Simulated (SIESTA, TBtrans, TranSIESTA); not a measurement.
# Green-function transport: 2 Cu atoms in an In chain (relaxed at zero bias, lead layers held), part 4 of 5

How does 2 Cu atoms in an In chain (relaxed at zero bias, lead layers held) carry current as the voltage rises? The current runs along the third cell vector; the first and last atoms are layers of the leads.

SIESTA 5.4.2, TranSIESTA 5.4.2 and TBtrans 5.4.2; PBE, numerical atomic orbitals (DZP), PseudoDojo norm-conserving files converted to PSML; Green functions with half-infinite leads (the session's first sound run).

So far, transmission at the Fermi level: step 5 (transmission at zero bias) 1.11. Also open channels of the lead: step 5 3.00.

In doubt: a PseudoDojo file used here is known to give poor structures and forces, which bears on pressures, cells, forces and phonons.

### Step 6. The open system under bias, bias -0.3 V

This step: PBE, numerical atomic orbitals (DZP), PseudoDojo norm-conserving files converted to PSML; open system by non-equilibrium Green functions (TranSIESTA 5.4.2).

The lower lead's level is set to -0.15 eV and the upper one's to +0.15 eV. The run starts from the density of the voltage before, since a large jump in bias often fails to converge.

File DEV.fdf:

```
SystemLabel DEV
NumberOfAtoms 12
NumberOfSpecies 2
%block ChemicalSpeciesLabel
  1 49 In
  2 29 Cu
%endblock ChemicalSpeciesLabel
LatticeConstant 1.0 Ang
%block LatticeVectors
  9.000000 0.000000 0.000000
  0.000000 9.000000 0.000000
  0.000000 0.000000 34.078400
%endblock LatticeVectors
AtomicCoordinatesFormat Ang
%block AtomicCoordinatesAndAtomicSpecies
  4.500000 4.500000 1.475000 1
  4.500000 4.500000 4.425000 1
  4.500000 4.500000 7.375000 1
  4.500000 4.500000 10.315944 1
  4.500000 4.500000 13.350115 1
  4.500000 4.500000 15.912911 2
  4.500000 4.500000 18.165487 2
  4.500000 4.500000 20.728284 1
  4.500000 4.500000 23.762458 1
  4.500000 4.500000 26.703400 1
  4.500000 4.500000 29.653400 1
  4.500000 4.500000 32.603400 1
%endblock AtomicCoordinatesAndAtomicSpecies
XC.Functional GGA
XC.Authors PBE
PAO.BasisSize DZP
PAO.EnergyShift 0.01 Ry
PAO.SplitNorm 0.15
Mesh.Cutoff 300 Ry
ElectronicTemperature 300 K
Spin non-polarized
MaxSCFIterations 120
SCF.MustConverge true
SCF.DM.Tolerance 0.002
SCF.H.Tolerance 0.03 eV
TS.SCF.DM.Tolerance 0.0001
TS.SCF.H.Tolerance 3.675e-04 Ry
SCF.Mixer.Method Pulay
SCF.Mixer.Weight 0.1
SCF.Mixer.History 4
WriteMullikenPop 1
%block kgrid.MonkhorstPack
  1 0 0 0.0
  0 1 0 0.0
  0 0 5 0.0
%endblock kgrid.MonkhorstPack
%block TS.Elecs
  Left
  Right
%endblock TS.Elecs
%block TS.Elec.Left
  HS ELEC.TSHS
  DM-init bulk
  chemical-potential Left
  semi-inf-direction -A3
  electrode-position 1
  bulk true
  Eta 0.0001 eV
  Out-of-core true
  tbt.Out-of-core false
%endblock TS.Elec.Left
%block TS.Elec.Right
  HS ELEC.TSHS
  DM-init bulk
  chemical-potential Right
  semi-inf-direction +A3
  electrode-position end -1
  bulk true
  Eta 0.0001 eV
  Out-of-core true
  tbt.Out-of-core false
%endblock TS.Elec.Right
%block TS.ChemPots
  Left
  Right
%endblock TS.ChemPots
%block TS.ChemPot.Left
  mu V/2
  contour.eq
    begin
      C-Left
      T-Left
    end
%endblock TS.ChemPot.Left
%block TS.Contour.C-Left
  part circle
  from -130.0 eV + V/2 to -10 kT + V/2
  points 40
  method g-legendre
%endblock TS.Contour.C-Left
%block TS.Contour.T-Left
  part tail
  from prev to inf
  points 10
  method g-fermi
%endblock TS.Contour.T-Left
%block TS.ChemPot.Right
  mu -V/2
  contour.eq
    begin
      C-Right
      T-Right
    end
%endblock TS.ChemPot.Right
%block TS.Contour.C-Right
  part circle
  from -130.0 eV - V/2 to -10 kT - V/2
  points 40
  method g-legendre
%endblock TS.Contour.C-Right
%block TS.Contour.T-Right
  part tail
  from prev to inf
  points 10
  method g-fermi
%endblock TS.Contour.T-Right
TS.Elecs.Neglect.Principal true
TS.Contours.Eq.Pole 2.5 eV
%block TS.Contours.nEq
  neq
%endblock TS.Contours.nEq
%block TS.Contour.nEq.neq
  part line
  from -|V|/2 - 5 kT to |V|/2 + 5 kT
  delta 0.02 eV
  method mid-rule
%endblock TS.Contour.nEq.neq
SaveElectrostaticPotential true
DM.UseSaveDM true
SolutionMethod transiesta
TS.Voltage -0.3 eV
TS.SCF.dQ.Converge false
TS.Contours.nEq.Eta 0.005 eV
```

Run with:

```console
OMP_NUM_THREADS=1 mpirun -n 4 siesta DEV.fdf > main.scf-0.3.out
```

The log of the run:

```text
[set-up: chosen lines alone; mixer, timer, moment and ruler lines and repeats of a warning are left out throughout]
                           *  WELCOME TO SIESTA  *
reinit: Reading from file DEV.fdf
reinit: System Label: DEV
Semicore shell(s) with 10 electrons included in the valence for In
Semicore shell(s) with  8 electrons included in the valence for Cu
# WARNING: This information might be incomplete!
siesta: System type = chain
initatomlists: Number of atoms, orbitals, and projectors:     12   218   216
redata: Spin configuration                          = none
redata: Mesh Cutoff                                 =   300.0000 Ry
redata: Max. number of SCF Iter                     =      120
Total number of electrons:   168.000000
siesta: k-grid: Number of k-points = 3
ts: Voltage                                         =   -0.3000 Volts
ts: Electronic temperature                          =  300.000000 K
ts: Solution method                                 =    BTD
ts:           >> Electrodes <<
ts: >> Left
ts:   Semi-infinite direction for electrode         = negative wrt. E3
ts:   Chemical shift                                =   -0.150000 eV
ts:   Electronic temperature                        =  300.000000 K
ts:   Bulk H, S in electrode region                 =    T
ts: >> Right
ts:   Semi-infinite direction for electrode         = positive wrt. E3
ts:   Chemical shift                                =    0.150000 eV
ts:   Electronic temperature                        =  300.000000 K
ts:   Bulk H, S in electrode region                 =    T
ts:            >> Residual contour <<
ts:    Number of poles                              =   16
ts:    Number of poles                              =   16
ts:          >> Equilibrium contour <<
ts:         >> non-Equilibrium contour <<
 Left principal cell is perfect!
 Right principal cell is perfect!
Attempting to read DM, EDM from TSDE file... Succeeded...
                     *  WELCOME TO TRANSIESTA  *
InitMesh: MESH = 96 x 96 x 360 = 3317760
InitMesh: Mesh cutoff (required, used) =   300.000   308.424 Ry
[...]
transiesta: Charge distribution, target =    168.00000
Total charge                  [Q]  :    168.00455
Device                        [D]  :     89.13172
Left                          [E1] :    38.15980
Left                 / device [C1] :     0.85653
Right                         [E2] :    38.15980
Right                / device [C2] :     0.85650
Other                         [O]  :      0.84020
Excess charge                [dQ]  :  4.54930E-03
ts-q:         D        E1        C1        E2        C2         dQ
ts-q:    89.285    38.160     0.707    38.160     0.959  0.110E+00
[...]
iscf     Eharris(eV)        E_KS(eV)     FreeEng(eV)     dDmax    Ef(eV) dHmax(eV)
ts-scf:    1   -32782.898874   -32789.607703   -32789.607703  0.128839 -3.318712  6.891560
ts-q:    89.988    38.160     1.163    38.160    -0.695 -0.384E+00
ts-scf:    2   -32589.461140   -32731.432521   -32731.432521  1.283536 -3.318712 26.265268
ts-q:    88.305    38.160     0.825    38.160     0.793 -0.918E+00
ts-scf:    3   -32794.543297   -32789.023337   -32789.023337  1.248499 -3.318712  5.791125
ts-q:    88.998    38.160     0.901    38.160     0.871 -0.699E-01
ts-scf:    4   -32796.916302   -32792.987241   -32792.987241  0.069358 -3.318712  2.413171
ts-q:    88.970    38.160     0.862    38.160     0.860 -0.148E+00
ts-scf:    5   -32791.930132   -32792.530773   -32792.530773  0.026554 -3.318712  1.521314
ts-q:    89.200    38.160     0.859    38.160     0.864  0.824E-01
ts-scf:    6   -32793.602566   -32793.119489   -32793.119489  0.029778 -3.318712  0.399537
ts-q:    89.128    38.160     0.855    38.160     0.858  0.377E-03
ts-scf:    7   -32792.539864   -32792.839024   -32792.839024  0.007797 -3.318712  0.074949
ts-q:    89.137    38.160     0.855    38.160     0.857  0.821E-02
ts-scf:    8   -32792.845108   -32792.841713   -32792.841713  0.002526 -3.318712  0.042424
ts-q:    89.133    38.160     0.855    38.160     0.856  0.317E-02
ts-scf:    9   -32792.796527   -32792.819452   -32792.819452  0.000686 -3.318712  0.026818
ts-q:    89.132    38.160     0.854    38.160     0.856  0.172E-02
ts-scf:   10   -32792.805144   -32792.812460   -32792.812460  0.000161 -3.318712  0.017741
ts-q:    89.133    38.160     0.855    38.160     0.856  0.298E-02
ts-scf:   11   -32792.821016   -32792.816582   -32792.816582  0.000502 -3.318712  0.023072
ts-q:    89.133    38.160     0.855    38.160     0.856  0.291E-02
ts-scf:   12   -32792.809119   -32792.812878   -32792.812878  0.000588 -3.318712  0.011458
ts-q:    89.134    38.160     0.855    38.160     0.856  0.491E-02
ts-scf:   13   -32792.831296   -32792.821962   -32792.821962  0.000321 -3.318712  0.008638
ts-q:    89.134    38.160     0.855    38.160     0.856  0.392E-02
ts-scf:   14   -32792.812946   -32792.817524   -32792.817524  0.000106 -3.318712  0.004179
ts-q:    89.134    38.160     0.855    38.160     0.856  0.417E-02
ts-scf:   15   -32792.819940   -32792.818743   -32792.818743  0.000184 -3.318712  0.003087
ts-q:    89.134    38.160     0.855    38.160     0.856  0.404E-02
ts-scf:   16   -32792.817456   -32792.818093   -32792.818093  0.000085 -3.318712  0.001176
SCF Convergence by DM+H criterion
max |DM_out - DM_in|         :     0.0000846009
max |H_out - H_in|      (eV) :     0.0011757266
     Q(TS) - Q(dev)          :     0.0040405482
SCF cycle converged after 16 iterations
[...]
siesta: E_KS(eV) =           -28370.2369
[...]
Max    0.210438    constrained
[...]
Max    0.143062    constrained
[...]
transiesta: Charge distribution, target =    168.00000
Total charge                  [Q]  :    168.00404
Device                        [D]  :     89.13361
Left                          [E1] :    38.15980
Left                 / device [C1] :     0.85484
Right                         [E2] :    38.15980
Right                / device [C2] :     0.85580
Other                         [O]  :      0.84020
Excess charge                [dQ]  :  4.04055E-03
[...]
siesta: Final energy (eV):
siesta:  Band Struct. =   -3417.797501
siesta:       Kinetic =   16165.546306
siesta:       Hartree =   20661.526830
siesta:         Edftu =       0.000000
siesta:       Eso     =       0.000000
siesta:    Ext. field =       0.000000
siesta:         Exch. =   -6330.494319
siesta:         Corr. =    -380.728873
siesta:     Bulk bias =       0.000000
siesta:   Exch.-corr. =   -6711.223192
siesta:  Ion-electron =  -56462.951521
siesta:       Ion-ion =   -2023.135342
siesta:       Ekinion =       0.000000
siesta: D3 dispersion =       0.000000
siesta:         Total =  -28370.236919
ts:         E-dN  =      -0.414880
ts:     Band Stru =   -2240.361157
ts:       Kinetic =    9323.695761
ts:      Ion-elec =  -54043.682149
ts:         Total =  -32792.818093
siesta:         Fermi =      -3.318712
siesta: Atomic forces (eV/Ang):
siesta:      1   -0.000000    0.000000    0.128351
siesta:      2   -0.000000    0.000000   -0.002079
siesta:      3   -0.000000   -0.000000   -0.182682
siesta:      4   -0.000000   -0.000000   -0.011620
siesta:      5   -0.000000   -0.000000    0.059696
siesta:      6   -0.000000   -0.000000   -0.004244
siesta:      7   -0.000000   -0.000000   -0.004714
siesta:      8   -0.000000    0.000000    0.143062
siesta:      9   -0.000000   -0.000000    0.009668
siesta:     10    0.000000    0.000000   -0.210438
siesta:     11   -0.000000   -0.000000   -0.012737
siesta:     12   -0.000000   -0.000000    0.136463
siesta: ----------------------------------------
siesta:    Tot   -0.000000   -0.000000    0.048726
[...]
WARNING: BASIS_ENTHALPY and BASIS_HARRIS_ENTHALPY files are deprecated. They will be removed in future releases.
[...]
Mulliken Atomic Populations:
Atom #   charge [q] valence [e]  Species
     1     0.000000   13.000000  In
     2     0.000540   12.999460  In
     3    -0.007858   13.007858  In
     4    -0.031682   13.031682  In
     5     0.056175   12.943825  In
     6    -0.005787   19.005787  Cu
     7    -0.010118   19.010118  Cu
     8     0.041367   12.958633  In
     9    -0.038878   13.038878  In
    10    -0.007793   13.007793  In
    11    -0.000006   13.000006  In
    12    -0.000000   13.000000  In
--------------------
 Total    -0.004041
[...]
dhscf: Vacuum level (max, mean) =    0.132970   -0.068714 eV
[...]
Job completed
Job completed
```

Elapsed: 21 s, on 4 MPI ranks of Arm Neoverse V2, shared host; peak memory 1.2 GiB.

Numbers from this step:

| Property | Result |
| --- | --- |
| excess charge of the open region | 0.00404 e |

Electrostatic, mean over the points within 1.5 Å of the atoms' projections. Table of potential energy less that at 0 V, bias -0.3 V by z:

z (Å), potential energy less that at 0 V, bias -0.3 V (eV) and a bar from the least value:
```
        0     -0.150 #
        2     -0.151 
        4     -0.152 
        6     -0.153 
        8     -0.146 #
       10     -0.155 
       12     -0.136 ##
       14     -0.112 ####
       16     -0.034 ############
       18      0.023 #################
       20      0.097 #########################
       22      0.130 ############################
       24      0.153 ##############################
       26      0.143 #############################
       28      0.152 ##############################
       30      0.152 ##############################
       32      0.151 ##############################
```

The open region is not held to a fixed charge; it ends 0.0040 electron over neutrality, which is small.

### Step 7. Transmission and current under bias, bias -0.3 V

This step: PBE, numerical atomic orbitals (DZP), PseudoDojo norm-conserving files converted to PSML; open system by non-equilibrium Green functions (TBtrans 5.4.2).

The transmission is formed anew from the Hamiltonian under bias, and the current is its integral weighted by the difference of the leads' Fermi functions.

File TBT.fdf:

```
TS.Voltage -0.3 eV
%block TBT.k
  1 0 0 0.0
  0 1 0 0.0
  0 0 1 0.0
%endblock TBT.k
%block TBT.Contour.line
  from -2.0125 eV to 2.0125 eV
  delta 0.025 eV
  method mid-rule
%endblock TBT.Contour.line
TBT.T.Bulk true
TBT.DOS.Gf true
TBT.T.Eig 3
TBT.Elecs.Eta 0.0001 eV
TBT.DOS.A true
TBT.Current.Orb true
%include DEV.fdf
```

Run with:

```console
OMP_NUM_THREADS=1 mpirun -n 4 tbtrans TBT.fdf > main.tbt-0.3.out
```

The log of the run:

```text
[set-up: chosen lines alone; mixer, timer, moment and ruler lines and repeats of a warning are left out throughout]
                           *  WELCOME TO TBtrans  *
reinit: Reading from file TBT.fdf
reinit: System Label: DEV
tbt: Number of transport k-points = 1
tbt: Electronic temperature (reference)             =  300.0000 K
tbt: Voltage                                        =   -0.3000 Volts
tbt:           >> Electrodes <<
tbt: >> Left
tbt:   Chemical shift                               =   -0.150000 eV
tbt:   Electronic temperature                       =  300.000000 K
tbt:   Electrode self-energy imaginary Eta          =  0.1000E-03 eV
tbt: >> Right
tbt:   Chemical shift                               =    0.150000 eV
tbt:   Electronic temperature                       =  300.000000 K
tbt:   Electrode self-energy imaginary Eta          =  0.1000E-03 eV
ts:              >> TBtrans contour <<
 Left principal cell is perfect!
 Right principal cell is perfect!
Region (6): [A]-device
  [ 4 -- 9 ]
  [ 1 -- 3 ]
  [ 4 -- 5 ]
  [ 10 -- 12 ]
  [ 8 -- 9 ]
Region (4): [TRI] device region
tbt: [memory] sum of electrode and sparse: 927.016 kB
tbt: Estimated file size of DEV.TBT.nc: 5.299 MB
[...]
Currents (ensure entire Fermi function window):
Left -> Right, V [V] / I [A]: -.300000     V / -.118951E-04 A
Left -> Right, V [V] / P [W]: -.300000     V / -.186630E-05 W
```

Run time: 1.4 s. Hardware: 4 MPI ranks; peak memory 0.19 GiB.

This step gave:

```
transmission at the Fermi level : 1.023
current                         : -2.38e-5 A, both spins
```

One spin; bias -0.3 V; set to 0 where a lead has no channel. Table of transmission by energy, zero at the mean Fermi level:

```
energy (eV)  transmission
     -2.000             0
     -1.900             0
     -1.800             0
     -1.700             0
     -1.600             0
     -1.500             0
     -1.400             0
     -1.300             0
     -1.200             0
     -1.100         0.787
     -1.000         0.975
     -0.900         0.993
     -0.800         0.997
     -0.700         0.996
     -0.600         0.993
     -0.500         0.986
     -0.400         0.977
     -0.300         0.966
     -0.200         0.953
     -0.100         0.939
      0.000          1.02
      0.100          1.12
      0.200          1.11
      0.300          1.10
      0.400          1.09
      0.500          1.07
      0.600          1.06
      0.700          1.05
      0.800          1.04
      0.900          1.02
      1.000          1.00
      1.100         0.981
      1.200         0.960
      1.300         0.938
      1.400         0.916
      1.500         0.893
      1.600         0.872
      1.700         0.852
      1.800         0.832
      1.900         0.814
      2.000         0.797
```

The current is -23.8 μA for both spins, so I/V is 1.02 G0. TBtrans prints one spin, half of that. By hand: Landauer's sum over the window from -0.15 to 0.15 eV: T at five even points is 0.946, 0.935, 1.02, 1.12, 1.12, Simpson's rule gives a mean of 1.03, and I ≈ 77.48 µS × 1.03 × -0.3 V = -23.9 μA, with sharp Fermi edges.

### Step 8. The open system under bias, bias -0.6 V

This step: PBE, numerical atomic orbitals (DZP), PseudoDojo norm-conserving files converted to PSML; open system by non-equilibrium Green functions (TranSIESTA 5.4.2).

The bias moves on to -0.6 V from the last converged density.

Changes to DEV.fdf since step 6:

```diff
@@ -135,3 +135,3 @@
 SolutionMethod transiesta
-TS.Voltage -0.3 eV
+TS.Voltage -0.6 eV
 TS.SCF.dQ.Converge false
```

Run with:

```console
OMP_NUM_THREADS=1 mpirun -n 4 siesta DEV.fdf > main.scf-0.6.out
```

The log of the run:

```text
[...]
initatomlists: Number of atoms, orbitals, and projectors:     12   218   216
siesta: k-grid: Number of k-points = 3
ts: Voltage                                         =   -0.6000 Volts
Attempting to read DM, EDM from TSDE file... Succeeded...
InitMesh: MESH = 96 x 96 x 360 = 3317760
[...]
iscf     Eharris(eV)        E_KS(eV)     FreeEng(eV)     dDmax    Ef(eV) dHmax(eV)
[...]
ts-scf:   14   -32792.738183   -32792.737963   -32792.737963  0.000241 -3.318712  0.005435
ts-q:    89.138    38.160     0.850    38.160     0.855  0.307E-02
[...]
ts-q:    89.138    38.160     0.850    38.160     0.855  0.315E-02
ts-scf:   17   -32792.737619   -32792.739336   -32792.739336  0.000049 -3.318712  0.001101
[...]
SCF Convergence by DM+H criterion
max |DM_out - DM_in|         :     0.0000490515
max |H_out - H_in|      (eV) :     0.0011014219
     Q(TS) - Q(dev)          :     0.0031466260
SCF cycle converged after 17 iterations
Total charge                  [Q]  :    168.00315
Excess charge                [dQ]  :  3.14663E-03
siesta:         Total =  -28370.158163
siesta:         Fermi =      -3.318712
dhscf: Vacuum level (max, mean) =    0.288586   -0.069118 eV
Job completed
```

It took 22 s on 4 MPI ranks; peak memory 1.2 GiB.

Electrostatic, mean over the points within 1.5 Å of the atoms' projections. The potential energy less that at 0 V, bias -0.6 V by z:

```
z (Å)  potential energy less that at 0 V, bias -0.6 V (eV)
    0                                               -0.300
    1                                               -0.301
    2                                               -0.303
    3                                               -0.304
    4                                               -0.306
    5                                               -0.308
    6                                               -0.309
    7                                               -0.306
    8                                               -0.295
    9                                               -0.285
   10                                               -0.320
   11                                               -0.302
   12                                               -0.271
   13                                               -0.266
   14                                               -0.216
   15                                               -0.103
   16                                              -0.0757
   17                                              -0.0190
   18                                               0.0396
   19                                               0.0793
   20                                                0.205
   21                                                0.274
   22                                                0.267
   23                                                0.283
   24                                                0.313
   25                                                0.275
   26                                                0.286
   27                                                0.300
   28                                                0.306
   29                                                0.306
   30                                                0.306
   31                                                0.305
   32                                                0.304
   33                                                0.303
```

The open region is not held to a fixed charge; it ends 0.0032 electron over neutrality, which is small.

(Continued in part 5 of 5.)

[Logs are printed without paths, hosts, clocks, repeated set-up lines and the standing remarks that a program may print on its own settings, such as how far it seeks lower states.]

[Hosts, paths, dates, database ids (printed as entryN), source tags and the programs' standing remarks are cut or masked in the printed files.]

[The hand estimate by Mott's formula is printed only where it lies within 25 % of the full integral.]
